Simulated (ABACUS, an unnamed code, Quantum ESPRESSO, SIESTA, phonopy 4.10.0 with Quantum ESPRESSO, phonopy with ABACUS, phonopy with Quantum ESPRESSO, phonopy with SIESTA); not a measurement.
# SrLiCl3 (Pm-3m): zone-centre modes from displaced atoms

Is this structure of SrLiCl3 (Pm-3m) stable at the zone centre, and do the programs agree?

Main program and level: Quantum ESPRESSO 7.5; DFT LDA, scalar-relativistic, plane waves, PseudoDojo norm-conserving pseudopotentials (first level).

The structure was built from a prototype and need not be the compound's stable phase.

### Step 1. The starting structure

Symmetry: Pm-3m, No. 221, cubic system. Conventional cell: a = 5.860 Å, b = 5.860 Å, c = 5.860 Å, α = 90.00°, β = 90.00°, γ = 90.00°. Nearest to Li lie 12 Cl at 4.14 Å. Nearest to Sr lie 6 Cl at 2.93 Å. Nearest to Cl lie 2 Sr at 2.93 Å. Farther neighbours and most contacts between anions are not listed.

### Step 2. A probe with smearing

A cheap run with smearing and empty bands tells whether the crystal has a gap, which sets the smearing width and the k meshes later on.

This step: DFT LDA, scalar-relativistic, plane waves, PAW; PAW set soft_1 (unnamed code).

input.yaml

```yaml
crystal:
  lattice:
    - [5.8604, 0.0, 0.0]
    - [0.0, 5.8604, 0.0]
    - [0.0, 0.0, 5.8604]
  atoms:
    - { symbol: Li, position: [0.0, 0.0, 0.0] }
    - { symbol: Sr, position: [0.5, 0.5, 0.5] }
    - { symbol: Cl, position: [0.5, 0.5, 0.0] }
    - { symbol: Cl, position: [0.5, 0.0, 0.5] }
    - { symbol: Cl, position: [0.0, 0.5, 0.5] }
kpoints:
  mp_grid: { grid: [4, 4, 4] }
hamiltonian:
  xc: lda
  pseudopotentials: { kind: paw, paw: { folder: soft_1 }, xc_functional: pbe }
scf:
  occupations: { method: gaussian, width: 0.1 }
output:
  forces: true
  stress: true
  eigenvalues: true
```

Launch:

```
$ dft run input.yaml --threads 2 --pin off --max-ram 5120MiB --backend cpu --events-out ev --progress --plain --runs-dir out
```

Numbers of over 12 decimals in the logs are rounded to 6 here.

Output:

```text
Engine: dft, x86_64-unknown-linux-gnu
Pseudopotentials: kind: paw
Pseudopotential: Li, paw, valence charge 3, recommended cutoff 420 eV (normal), soft_1/Li.paw
Pseudopotential: Sr, paw, valence charge 10, recommended cutoff 420 eV (normal), soft_1/Sr.paw
Pseudopotential: Cl, paw, valence charge 7, recommended cutoff 420 eV (normal), soft_1/Cl.paw
Functional definition: SPW92
  exchange = slater_x
  correlation = pw_c
Crystal: 5 atoms, lattice volume = 201.271 Å³
Basis set: ecut = 420 eV, 3887 PW (Γ)
Bands: 22, of which v1, the nominal top of the filled ones, is band 17 counted from 1 (16 counted from 0)
Symmetry: 48 space group operations
Space group: Pm-3m (ITA 221), of the structure as read, at distance tolerance 5.9e-5 Å
k-points: 10 of 64
Non-local potential: Li, projectors of the file, l = 0: 3, l = 1: 2, l = 2: 1
Non-local potential: Sr, projectors of the file, l = 0: 3, l = 1: 2, l = 2: 2
[...]
Σ components = -6786.790130   (vs F -6786.790130, Δ=0.00e0)
--- Forces (eV/Å), atoms counted from 1 ---
  atom   1  Li    -0.00000000    -0.00000000     0.00000000
  atom   2  Sr    -0.00000000     0.00000000    -0.00000000
  atom   3  Cl     0.00000000     0.00000000     0.00000000
  atom   4  Cl     0.00000000    -0.00000000    -0.00000000
  atom   5  Cl     0.00000000     0.00000000    -0.00000000
  max |Σ_I F_I| component: 1.34e-29 eV/Å
--- Stress (GPa, compression-positive) ---
       -3.304089       0.000000       0.000000
       -0.000000      -3.304089       0.000000
        0.000000       0.000000      -3.304089
  P = ⅓ Tr σ = -3.3041 GPa (-33.041 kbar)
--- Band table (eV; the first three rows and the last of 10) ---
  k-point 0: bands = [... 13 lower, -1.3485, -1.2586, -1.2586, -1.2586, 2.3250, 4.8666, 4.8666, 4.8666]
  k-point 1: bands = [... 13 lower, -1.4402, -1.3832, -1.2816, -1.2816, 2.7400, 4.9175, 4.9414, 5.1316]
  k-point 2: bands = [... 13 lower, -1.5828, -1.4172, -1.2835, -1.2835, 3.4816, 3.9740, 4.9717, 5.2878]
  k-point 9: bands = [... 13 lower, -2.1571, -1.0055, -1.0055, -1.0055, 3.3874, 5.5823, 5.5823, 5.5823]
[key lines of the parts left out:]
SCF converged after 8 iterations
Free energy (F): -6786.790130 eV
Fermi energy:    0.662704 eV
```

It took 1.1 s on 2 threads of Intel Xeon Platinum 8488C (Sapphire Rapids), shared host; peak memory 0.41 GiB.

Numbers from this step:

* pressure: -3.304 GPa
* gap on the k-mesh: 3.330 eV
* volume per atom: 40.25 Å³

A gap of 3.3 eV opens on this mesh, so the crystal is taken as an insulator; the start stands at -3.3 GPa.

### Step 3. The level's own cell, Quantum ESPRESSO LDA

A level has its own equilibrium cell, which is sought here; levels that aren't relaxed below take the first one's cell. Plane waves with PseudoDojo NC potentials: the basis doesn't move with the atoms and converges with the cutoff.

This step: DFT LDA, scalar-relativistic, plane waves, PseudoDojo norm-conserving pseudopotentials (Quantum ESPRESSO 7.5).

relax.py

```python
import os
import numpy as np
from ase.io import read, write
from ase.calculators.espresso import Espresso, EspressoProfile
from ase.constraints import FixSymmetry
from ase.optimize import BFGS
from ase.filters import FrechetCellFilter

def calculator(label):
    return Espresso(profile=EspressoProfile(command='mpirun -n 2 pw.x -nk 2', pseudo_dir=os.path.abspath('pseudo')), directory=label,
                    pseudopotentials={'Li': 'Li.upf', 'Sr': 'Sr.upf', 'Cl': 'Cl.upf'}, kpts=(4, 4, 4),
                    input_data=dict(ecutwfc=77.0, ecutrho=308.0, occupations='smearing', smearing='gaussian', degauss=0.002, conv_thr=1e-10,
                                    mixing_beta=0.7, electron_maxstep=200, tprnfor=True, tstress=True))

atoms = read('POSCAR')
atoms.set_constraint(FixSymmetry(atoms, symprec=1e-3))
atoms.calc = calculator('relax')
opt = BFGS(FrechetCellFilter(atoms), trajectory='relax.traj')
if not opt.run(fmax=0.002, steps=80):
    raise RuntimeError('relaxation not converged')
print('cell', atoms.cell.cellpar().round(4), 'volume per atom', round(atoms.get_volume() / len(atoms), 4))
```

POSCAR

```
Li Sr Cl
 1.0000000000000000
     5.8604000000000003    0.0000000000000000    0.0000000000000000
     0.0000000000000000    5.8604000000000003    0.0000000000000000
     0.0000000000000000    0.0000000000000000    5.8604000000000003
 Li  Sr  Cl 
   1   1   3
Direct
  0.0000000000000000  0.0000000000000000  0.0000000000000000
  0.5000000000000000  0.5000000000000000  0.5000000000000000
  0.5000000000000000  0.5000000000000000  0.0000000000000000
  0.5000000000000000  0.0000000000000000  0.5000000000000000
  0.0000000000000000  0.5000000000000000  0.5000000000000000
```

Launch:

```
$ python relax.py
```

Output:

```text
[clock times left out]
Step          Energy          fmax
BFGS:    0    -2473.592668        0.832444
BFGS:    1    -2473.621967        0.810709
BFGS:    2    -2473.982883        0.367622
BFGS:    3    -2474.047505        0.128959
BFGS:    4    -2474.054967        0.012699
BFGS:    5    -2474.055039        0.000392
cell [ 5.4767  5.4767  5.4767 90.     90.     90.    ] volume per atom 32.8534
```

Hardware: 2 MPI ranks.

The steps of the relaxation:

| step | energy less that of the first step (eV) | volume (Å³) |
| --- | --- | --- |
| 1 | 0.0000 | 201.27 |
| 2 | -0.0293 | 199.84 |
| 3 | -0.3902 | 177.24 |
| 4 | -0.4548 | 160.45 |
| 5 | -0.4623 | 164.65 |
| 6 | -0.4624 | 164.27 |

| conventional cell, symmetrised | before | after | change |
| --- | --- | --- | --- |
| a (Å) | 5.860 | 5.477 | -6.5 % |
| b (Å) | 5.860 | 5.477 | -6.5 % |
| c (Å) | 5.860 | 5.477 | -6.5 % |
| volume (Å³/atom) | 40.25 | 32.85 | -18.4 % |

The relaxed structure:

```
CELL_PARAMETERS angstrom
5.47667 0.00000 0.00000
0.00000 5.47667 0.00000
0.00000 0.00000 5.47667
ATOMIC_POSITIONS crystal
Li 0.00000 0.00000 0.00000
Sr 0.50000 0.50000 0.50000
Cl 0.50000 0.50000 0.00000
Cl 0.50000 0.00000 0.50000
Cl 0.00000 0.50000 0.50000
```

Worked out from the results:

| Item | Value |
| --- | --- |
| volume per atom | 32.85 Å³ |

The cutoff is raised for this step, since the stress converges more slowly than the forces and a low one would shrink the cell.

### Step 4. Forces on displaced atoms, Quantum ESPRESSO LDA (own cell)

At the zone centre all cells move alike, so single atoms of the unit cell are moved, by 0.03 Å along the few directions that symmetry leaves unlike.

forces.py

```python
import os
import numpy as np
from ase.io import read, write
from ase.calculators.espresso import Espresso, EspressoProfile
from glob import glob

def calculator(label):
    return Espresso(profile=EspressoProfile(command='mpirun -n 2 pw.x -nk 2', pseudo_dir=os.path.abspath('pseudo')), directory=label,
                    pseudopotentials={'Li': 'Li.upf', 'Sr': 'Sr.upf', 'Cl': 'Cl.upf'}, kpts=(4, 4, 4),
                    input_data=dict(ecutwfc=66.0, ecutrho=264.0, occupations='smearing', smearing='gaussian', degauss=0.002, conv_thr=1e-10,
                                    mixing_beta=0.7, electron_maxstep=200, tprnfor=True, tstress=False))

forces = []
for name in sorted(glob('POSCAR-*')):
    atoms = read(name, format='vasp')
    atoms.calc = calculator(name.replace('POSCAR', 'disp'))
    forces.append(atoms.get_forces())
    print(name, 'energy', round(atoms.get_potential_energy(), 6), 'eV  largest force', round(float(abs(forces[-1]).max()), 5), 'eV/A', flush=True)
np.save('forces.npy', np.array(forces))
```

POSCAR

```
Li Sr Cl
 1.0000000000000000
     5.4766749000000008    0.0000000000000000    0.0000000000000000
     0.0000000000000000    5.4766749000000008    0.0000000000000000
     0.0000000000000000    0.0000000000000000    5.4766749000000008
 Li  Sr  Cl 
   1   1   3
Direct
  0.0000000000000000  0.0000000000000000  0.0000000000000000
  0.5000000000000000  0.5000000000000000  0.5000000000000000
  0.5000000000000000  0.5000000000000000  0.0000000000000000
  0.5000000000000000  0.0000000000000000  0.5000000000000000
  0.0000000000000000  0.5000000000000000  0.5000000000000000
```

displace.py

```python
import phonopy
from phonopy.interface.calculator import read_crystal_structure, write_supercells_with_displacements

cell, info = read_crystal_structure('POSCAR', interface_mode='vasp')
ph = phonopy.Phonopy(cell, supercell_matrix=[1, 1, 1], primitive_matrix='P')
ph.generate_displacements(distance=0.03)
write_supercells_with_displacements('vasp', ph.supercell, ph.supercells_with_displacements)
ph.save('phonopy_disp.yaml')
print(len(ph.supercells_with_displacements), 'displaced supercells of', len(ph.supercell), 'atoms')
```

Launch:

```
$ python displace.py
$ python forces.py
```

Output:

```text
POSCAR-001 energy -2474.052446 eV  largest force 0.01996 eV/A
POSCAR-002 energy -2474.049185 eV  largest force 0.2 eV/A
POSCAR-003 energy -2474.050456 eV  largest force 0.16537 eV/A
```

The largest force components lie between 0.020 and 0.2 eV/Å.

### Step 5. Force constants by phonopy, Quantum ESPRESSO LDA (own cell)

Forces over shifts give the constants, symmetry fills in the rest, and the drift of the forces is removed so that the acoustic modes vanish at Γ.

phonons.py

```python
import numpy as np
import phonopy

ph = phonopy.load('phonopy_disp.yaml', produce_fc=False, is_nac=False)
f = np.load('forces.npy')
ph.forces = f - f.mean(axis=1, keepdims=True)
ph.produce_force_constants()
ph.symmetrize_force_constants()
ph.run_qpoints([[0, 0, 0]])
print('THz', np.round(ph.qpoints.frequencies[0], 3))
ph.set_irreps([0, 0, 0], degeneracy_tolerance=0.05)
ph.show_irreps()
```

Launch:

```
$ python phonons.py
```

Output:

```text
THz [-5.27  -5.27  -5.27  -1.775 -1.775 -1.775 -0.    -0.    -0.     2.284
  2.284  2.284  8.399  8.399  8.399]

-------------------------------
  Irreducible representations
-------------------------------
q-point: [0. 0. 0.]
Point group: m-3m
Point group at q-point: m-3m

Original rotation matrices:

     1         2         3         4         5         6
 --------  --------  --------  --------  --------  --------
  1  0  0  -1  0  0   0 -1  0   0  1  0  -1  0  0   1  0  0
  0  1  0   0 -1  0   1  0  0  -1  0  0   0 -1  0   0  1  0
  0  0  1   0  0 -1   0  0  1   0  0 -1   0  0  1   0  0 -1

     7         8         9        10        11        12
 --------  --------  --------  --------  --------  --------
  0  1  0   0 -1  0   1  0  0  -1  0  0   0 -1  0   0  1  0
 -1  0  0   1  0  0   0 -1  0   0  1  0  -1  0  0   1  0  0
  0  0  1   0  0 -1   0  0 -1   0  0  1   0  0 -1   0  0  1

    13        14        15        16        17        18
 --------  --------  --------  --------  --------  --------
 -1  0  0   1  0  0   0  1  0   0 -1  0   0  0  1   0  0 -1
  0  1  0   0 -1  0   1  0  0  -1  0  0   1  0  0  -1  0  0
  0  0 -1   0  0  1   0  0 -1   0  0  1   0  1  0   0 -1  0

    19        20        21        22        23        24
 --------  --------  --------  --------  --------  --------
  0  0  1   0  0 -1   0  0  1   0  0 -1   0  0  1   0  0 -1
  0 -1  0   0  1  0  -1  0  0   1  0  0   0  1  0   0 -1  0
  1  0  0  -1  0  0   0 -1  0   0  1  0  -1  0  0   1  0  0

    25        26        27        28        29        30
 --------  --------  --------  --------  --------  --------
  0  0 -1   0  0  1   0  0 -1   0  0  1   0  0 -1   0  0  1
  1  0  0  -1  0  0   0 -1  0   0  1  0  -1  0  0   1  0  0
  0 -1  0   0  1  0  -1  0  0   1  0  0   0  1  0   0 -1  0

    31        32        33        34        35        36
 --------  --------  --------  --------  --------  --------
  0  0 -1   0  0  1   0  1  0   0 -1  0   1  0  0  -1  0  0
[...]
37        38        39        40        41        42
 --------  --------  --------  --------  --------  --------
[...]
43        44        45        46        47        48
 --------  --------  --------  --------  --------  --------
[...]
Transformation matrix:

 1.000  0.000  0.000
 0.000  1.000  0.000
 0.000  0.000  1.000

Rotation matrices after transformation matrix:

     E         i        C4        S4       C4^2       sgh
 --------  --------  --------  --------  --------  --------
[...]
C4        S4       C4^2       sgh       C2        sgd
 --------  --------  --------  --------  --------  --------
[...]
C4^2       sgh       C2        sgd       C3        S6
 --------  --------  --------  --------  --------  --------
[...]
C2        sgd       C3        S6        C4        S4
 --------  --------  --------  --------  --------  --------
[...]
C3        S6        C2        sgd       C3        S6
 --------  --------  --------  --------  --------  --------
[...]
C4        S4        C3        S6        C4        S4
 --------  --------  --------  --------  --------  --------
[...]
0  1  0   0 -1  0   0  0  1   0  0 -1   0  0  1   0  0 -1
  1  0  0  -1  0  0   1  0  0  -1  0  0   0 -1  0   0  1  0

    C3        S6        C2        sgd       C3        S6
 --------  --------  --------  --------  --------  --------
  0 -1  0   0  1  0  -1  0  0   1  0  0   0 -1  0   0  1  0
  0  0  1   0  0 -1   0  0  1   0  0 -1   0  0 -1   0  0  1
 -1  0  0   1  0  0   0  1  0   0 -1  0   1  0  0  -1  0  0

    C2        sgd       C3        S6        C4        S4
 --------  --------  --------  --------  --------  --------
 -1  0  0   1  0  0   0  1  0   0 -1  0   1  0  0  -1  0  0
  0  0 -1   0  0  1   0  0 -1   0  0  1   0  0 -1   0  0  1
  0 -1  0   0  1  0  -1  0  0   1  0  0   0  1  0   0 -1  0

Character table:

  1 (  -5.270): T1u
    ( 3,   0.0) ( 3, 180.0) ( 1,   0.0) ( 1, 180.0) ( 1, 180.0) ( 1,   0.0)
    ( 1,   0.0) ( 1, 180.0) ( 1, 180.0) ( 1,   0.0) ( 1, 180.0) ( 1,   0.0)
    ( 1, 180.0) ( 1,   0.0) ( 1, 180.0) ( 1,   0.0) ( 0,   0.0) ( 0,   0.0)
    ( 1, 180.0) ( 1,   0.0) ( 0,   0.0) ( 0,   0.0) ( 1,   0.0) ( 1, 180.0)
    ( 0,   0.0) ( 0,   0.0) ( 1, 180.0) ( 1,   0.0) ( 0,   0.0) ( 0,   0.0)
    ( 1,   0.0) ( 1, 180.0) ( 0,   0.0) ( 0,   0.0) ( 1,   0.0) ( 1, 180.0)
    ( 0,   0.0) ( 0,   0.0) ( 1, 180.0) ( 1,   0.0) ( 0,   0.0) ( 0,   0.0)
    ( 1, 180.0) ( 1,   0.0) ( 0,   0.0) ( 0,   0.0) ( 1,   0.0) ( 1, 180.0)

  4 (  -1.775): T2u
    ( 3,   0.0) ( 3, 180.0) ( 1, 180.0) ( 1,   0.0) ( 1, 180.0) ( 1,   0.0)
    ( 1, 180.0) ( 1,   0.0) ( 1, 180.0) ( 1,   0.0) ( 1,   0.0) ( 1, 180.0)
    ( 1, 180.0) ( 1,   0.0) ( 1,   0.0) ( 1, 180.0) ( 0,   0.0) ( 0,   0.0)
    ( 1,   0.0) ( 1, 180.0) ( 0,   0.0) ( 0,   0.0) ( 1, 180.0) ( 1,   0.0)
    ( 0,   0.0) ( 0,   0.0) ( 1,   0.0) ( 1, 180.0) ( 0,   0.0) ( 0,   0.0)
    ( 1, 180.0) ( 1,   0.0) ( 0,   0.0) ( 0,   0.0) ( 1, 180.0) ( 1,   0.0)
    ( 0,   0.0) ( 0,   0.0) ( 1,   0.0) ( 1, 180.0) ( 0,   0.0) ( 0,   0.0)
    ( 1,   0.0) ( 1, 180.0) ( 0,   0.0) ( 0,   0.0) ( 1, 180.0) ( 1,   0.0)

  7 (  -0.000): T1u
[...]
10 (   2.284): T1u
[...]
13 (   8.399): T1u
    ( 3,   0.0) ( 3, 180.0) ( 1,   0.0) ( 1, 180.0) ( 1, 180.0) ( 1,   0.0)
    ( 1,   0.0) ( 1, 180.0) ( 1, 180.0) ( 1,   0.0) ( 1, 180.0) ( 1,   0.0)
    ( 1, 180.0) ( 1,   0.0) ( 1, 180.0) ( 1,   0.0) ( 0,   0.0) ( 0,   0.0)
    ( 1, 180.0) ( 1,   0.0) ( 0,   0.0) ( 0,   0.0) ( 1,   0.0) ( 1, 180.0)
    ( 0,   0.0) ( 0,   0.0) ( 1, 180.0) ( 1,   0.0) ( 0,   0.0) ( 0,   0.0)
    ( 1,   0.0) ( 1, 180.0) ( 0,   0.0) ( 0,   0.0) ( 1,   0.0) ( 1, 180.0)
    ( 0,   0.0) ( 0,   0.0) ( 1, 180.0) ( 1,   0.0) ( 0,   0.0) ( 0,   0.0)
    ( 1, 180.0) ( 1,   0.0) ( 0,   0.0) ( 0,   0.0) ( 1,   0.0) ( 1, 180.0)
```

Worked out from the results:

- highest optical zone-centre mode (no LO-TO term): 280.2 cm⁻¹
- lowest optical zone-centre mode: -175.8 cm⁻¹

No LO-TO term; unit eigenvectors of the mass-weighted matrix. Modes at Γ, with each element's share of the kinetic energy (negative means imaginary):

| mode | frequency (cm⁻¹) | symmetry | Li % | Sr % | Cl % |
| --- | --- | --- | --- | --- | --- |
| 1 | -175.8 | T1u | 86 | 0 | 13 |
| 2 | -175.8 | T1u | 86 | 0 | 13 |
| 3 | -175.8 | T1u | 86 | 0 | 13 |
| 4 | -59.2 | T2u | 0 | 0 | 100 |
| 5 | -59.2 | T2u | 0 | 0 | 100 |
| 6 | -59.2 | T2u | 0 | 0 | 100 |
| 7 | 0.0 | T1u | 3 | 44 | 53 |
| 8 | 0.0 | T1u | 3 | 44 | 53 |
| 9 | 0.0 | T1u | 3 | 44 | 53 |
| 10 | 76.2 | T1u | 10 | 32 | 58 |
| 11 | 76.2 | T1u | 10 | 32 | 58 |
| 12 | 76.2 | T1u | 10 | 32 | 58 |
| 13 | 280.2 | T1u | 0 | 24 | 76 |
| 14 | 280.2 | T1u | 0 | 24 | 76 |
| 15 | 280.2 | T1u | 0 | 24 | 76 |

Displacements in mode 1 (-175.8 cm⁻¹), the largest set to 1:
```
Li1  0.00 -0.18  1.00
Sr2  0.00  0.00  0.02
Cl3  0.00  0.02  0.01
Cl4  0.00  0.00 -0.12
Cl5  0.00  0.02 -0.12
```

Displacements in mode 15 (280.2 cm⁻¹), the largest set to 1:
```
Li1 -0.05  0.00  0.00
Sr2 -0.36  0.00  0.00
Cl3 -0.05  0.00  0.00
Cl4 -0.05  0.00  0.00
Cl5  1.00  0.00  0.00
```

The lowest optical mode at Γ is imaginary, 176i cm⁻¹.

(Continued in part 2 of 3.)

[Host names and launcher messages were left out of these logs when they were recorded.]

[Logs are printed without paths, hosts, clocks, repeated set-up lines and the standing remarks that a program may print on its own settings, such as how far it seeks lower states.]

[Hosts, paths, dates, database ids (printed as entryN), source tags and the programs' standing remarks are cut or masked in the printed files.]
